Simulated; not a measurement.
Entries from a set of simulations; values are calculated unless marked as measured.

```json
{"subject": "BiB (model cell, started as NiAs type): from the cell to its phonons", "lattice_ang": [[3.7067, -0.0, -0.0], [-1.8533, 3.2101, 0.0], [-0.0, 0.0, 6.0746]], "atoms": [["B", 0.0, 1.0, 1.0], ["B", 0.0, 1.0, 0.5], ["Bi", 0.3333, 0.6667, 0.25], ["Bi", 0.6667, 0.3333, 0.75]], "method": "DFT PBEsol, scalar-relativistic, plane waves, PAW", "program": "unnamed code", "settings_of_one_run": "cutoff 420 eV, 12×12×6 k-mesh, 2×2×1 q-mesh, Methfessel-Paxton occupations, smearing width 0.15 eV", "cost": "4 runs, 2.7 min in all on 4 threads of Arm Neoverse V2, shared host (the runs of this entry)", "notes": "The structure was built from a prototype and need not be the compound’s stable phase. The program’s warnings: eigensolver not converged. The q mesh is too sparse to interpolate, so only the solved wavevectors are given. With no gap, or one that is small against the smearing, the frequencies hang on the k mesh and the smearing, most of all near Kohn anomalies. Spin-orbit coupling is left out, which can matter for the heavy elements here. A phonon run warned that its eigensolver left some bands unconverged in a pass. The starting cell was built on a prototype and not taken from a measurement, so the phase need not exist. These are harmonic frequencies at zero temperature: anharmonic shifts, linewidths and thermal expansion are left out.", "results": {"space_group_after_relaxation_within_0p01_a": "P6_3/mmc", "volume_per_atom": "18.1 Å³", "electronic_character": "no gap on this mesh", "highest_optical_mode_at_the_zone_centre_no_lo_to_term": "305 cm⁻¹", "lowest_optical_zone_centre_mode": "75.1 cm⁻¹", "lowest_mode_on_the_q_mesh_acoustic_modes_at_gamma_apart": "65.0 cm⁻¹", "imaginary_modes_on_the_2x2x1_q_mesh": "none"}}
```

[Logs are printed without paths, hosts, clocks, repeated set-up lines and the standing remarks that a program may print on its own settings, such as how far it seeks lower states.]

[Hosts, paths, dates, database ids (printed as entryN), source tags and the programs' standing remarks are cut or masked in the printed files.]
